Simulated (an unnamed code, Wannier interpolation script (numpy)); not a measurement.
**honeycomb sheet of GaBi: topological class of the filled bands**

Do the filled bands of honeycomb sheet of GaBi carry a topological index?

Main program and level: unnamed code; PBE, plane waves, spinors with spin–orbit coupling.

Most raw output is cut from this account.

### Step 1. The structure

The cell holds 2 atoms: 1 Ga and 1 Bi. Its edges and angles: a = 4.560 Å, b = 4.560 Å, c = 13.600 Å, α = 90.0°, β = 90.0°, γ = 120.0°. own sheet built from covalent radii, 13 A of vacuum; start for a relaxation. Vacuum lies along c.

 

### Step 2. Coarse relaxation

The built sheet is only a guess, so atoms and in-plane cell are relaxed first, cheaply: no spin–orbit coupling and a coarse mesh. The height of the cell is held.

input.yaml

```yaml
crystal:
  lattice:
    - [4.559605, 0.0, 0.0]
    - [-2.279803, 3.948734, 0.0]
    - [0.0, 0.0, 13.6]
  atoms:
    - { symbol: Ga, position: [0.33333333, 0.66666667, 0.52205882] }
    - { symbol: Bi, position: [0.66666667, 0.33333333, 0.47794118] }
kpoints:
  mp_grid: { grid: [4, 4, 1] }
scf:
  occupations: { method: fermi_dirac, width: 0.05 }
  max_iter: 100
hamiltonian:
  xc: pbe
relax:
  adjacent_minimum: "off"
  f_tol: 0.05
  max_steps: 40
  cell: { fix: [c, alpha, beta] }
```

Run with:

```console
dft run input.yaml --threads 4 --pin off --max-ram 10240MiB --backend cpu --events-out ev --progress --plain --runs-dir out
```

Elapsed: 2.3 s, on 4 threads of AMD EPYC 9R14 (Zen 4), shared host; peak memory 0.54 GiB; 7.1 s of CPU time.

Step by step:

| step | energy less that of the first step (eV) | largest force component (eV/Å) | pressure (GPa) | volume (Å³) |
| --- | --- | --- | --- | --- |
| 1 | 0.0000 | 0.3773 | 0.30 | 244.86 |
| 2 | 0.0150 | 0.5739 | -0.33 | 244.17 |
| 3 | -0.0334 | 0.0819 | 0.03 | 245.51 |
| 4 | -0.0346 | 0.0226 | -0.02 | 244.99 |
| 5* | -0.0346 | 0.0227 | -0.02 | 244.99 |

Relaxation steps marked * repeat the geometry before them on a plane-wave basis chosen anew for their cell, so energy and pressure can jump there. Relaxation step 2 was tried and not accepted.

The run keeps the 6 symmetry operations that it works with, so distortions that break them were not tested.

| cell as run | before | after | change |
| --- | --- | --- | --- |
| a (Å) | 4.560 | 4.561 | +0.0 % |
| b (Å) | 4.560 | 4.561 | +0.0 % |

The atoms that moved most (Å, along periodic axes as changes of fractional coordinates times the final cell, across vacuum about the mean position):

| atom | dx | dy | dz | length |
| --- | --- | --- | --- | --- |
| Ga1 | 0.000 | 0.000 | 0.088 | 0.088 |
| Bi2 | 0.000 | 0.000 | -0.088 | 0.088 |

Final coordinates:

```xyz
2
Lattice="4.5608 0.0000 0.0000 -2.2804 3.9498 0.0000 0.0000 0.0000 13.6000" Properties=species:S:1:pos:R:3
Ga    0.0000    2.6332    7.1883
Bi    2.2804    1.3166    6.4117
```

### Step 3. Relaxation

A finer mesh and a tighter force limit carry the relaxation on; a new start also renews the basis for the changed cell.

input.yaml

```yaml
crystal:
  lattice:
    - [4.5608198736, 2.888e-07, 0.0]
    - [-2.2804101869, 3.9497857283, 0.0]
    - [0.0, 0.0, 13.6]
  atoms:
    - { symbol: Ga, position: [0.3333333333, 0.6666666667, 0.5285550107] }
    - { symbol: Bi, position: [0.6666666667, 0.3333333333, 0.4714449893] }
kpoints:
  mp_grid: { grid: [6, 6, 1] }
scf:
  occupations: { method: fermi_dirac, width: 0.05 }
  max_iter: 100
hamiltonian:
  xc: pbe
relax:
  adjacent_minimum: "off"
  f_tol: 0.01
  max_steps: 60
  cell: { fix: [c, alpha, beta] }
```

Elapsed: 3 s, on 4 threads; peak memory 0.56 GiB.

Step by step:

| step | energy less that of the first step (eV) | largest force component (eV/Å) | pressure (GPa) | volume (Å³) |
| --- | --- | --- | --- | --- |
| 1 | 0.0000 | 0.0239 | -0.13 | 244.99 |
| 2 | -0.0019 | 0.0104 | -0.03 | 242.70 |
| 3 | -0.0019 | 0.0297 | 0.00 | 241.25 |
| 4 | -0.0021 | 0.0023 | -0.01 | 241.99 |
| 5* | -0.0019 | 0.0023 | -0.01 | 241.99 |

Relaxation steps marked * repeat the geometry before them on a plane-wave basis chosen anew for their cell, so energy and pressure can jump there. Relaxation step 3 was tried and not accepted.

The run keeps the 6 symmetry operations that it works with, so distortions that break them were not tested.

| cell as run | before | after | change |
| --- | --- | --- | --- |
| a (Å) | 4.561 | 4.533 | -0.6 % |
| b (Å) | 4.561 | 4.533 | -0.6 % |

The relaxed structure:

```xyz
2
Lattice="4.5328 0.0000 0.0000 -2.2664 3.9255 0.0000 0.0000 0.0000 13.6000" Properties=species:S:1:pos:R:3
Ga    0.0000    2.6170    7.1906
Bi    2.2664    1.3085    6.4094
```

### Step 4. Self-consistent run, the unnamed code

Spin–orbit coupling can change the order of the bands, so the run uses two-component states.

input.yaml

```yaml
crystal:
  lattice:
    - [4.532807363, 2.87e-07, 0.0]
    - [-2.26640393, 3.9255261833, 0.0]
    - [0.0, 0.0, 13.6]
  atoms:
    - { symbol: Ga, position: [0.3333333333, 0.6666666667, 0.5287231356] }
    - { symbol: Bi, position: [0.6666666667, 0.3333333333, 0.4712768644] }
kpoints:
  mp_grid: { grid: [6, 6, 1] }
  band_path:
    path:
      - [0.0, 0.0, 0.0]
      - [0.5, 0.0, 0.0]
      - [0.3333333333, 0.3333333333, 0.0]
      - [0.0, 0.0, 0.0]
    npoints: 15
scf:
  occupations: { method: fermi_dirac, width: 0.05 }
  n_extra_bands: 10
  max_iter: 120
hamiltonian:
  xc: pbe
magnetization:
  noncollinear: true
  spin_orbit: true
output:
  write_bands: true
  eigenvalues: true
checkpoint:
  write: ck
```

Run time: 9.6 s. Hardware: 4 threads; peak memory 1.1 GiB.

This step gave:

```
Fermi energy                      : -1.011 eV
gap, the smaller of mesh and path : 0.198 eV
```

The run, held to time reversal, converged; its Fermi energy lies at -1.01 eV on this program's zero.

### Step 5. Topological invariants

The run restarts from the converged density, follows the filled states over planes of the zone, and reads parities where the symmetry of the state allows it.

input.yaml, the sections that differ from step 4:

```yaml
kpoints:
  mp_grid: { grid: [6, 6, 1] }
checkpoint:
  read: ck
output:
  topological_invariants: true
# crystal, scf, hamiltonian, magnetization: as in step 4
```

Run time: 10 s. Hardware: 4 threads; peak memory 1.3 GiB; 38 s of CPU time.

Planes of the zone:

| normal | place | result |
| --- | --- | --- |
| b3 | centre | ν = 1 |

The Z₂ index is 1: the filled bands are those of a quantum spin Hall system, with protected edge states across the direct gap.

### Step 6. What came out

```
direct gap between filled and empty bands : open
Z₂ index of the sheet                     : 1
```

The Z₂ index is 1: the filled bands are those of a quantum spin Hall system, with protected edge states across the direct gap. Semilocal functionals can invert narrow gaps falsely.

[Logs and program files are shortened in this print: banners, set-up blocks, solver, clock and traceback lines can be left out without a mark of their own.]

[Logs are printed without paths, hosts, clocks, repeated set-up lines and the standing remarks that a program may print on its own settings, such as how far it seeks lower states.]

[Hosts, paths, dates, database ids (printed as entryN), source tags and the programs' standing remarks are cut or masked in the printed files.]

[Where a cell is said to come from a database of computed structures, the database is the Materials Project.]

[Lattice constants of own cells that a recipe calls measured were typed without a cited source.]
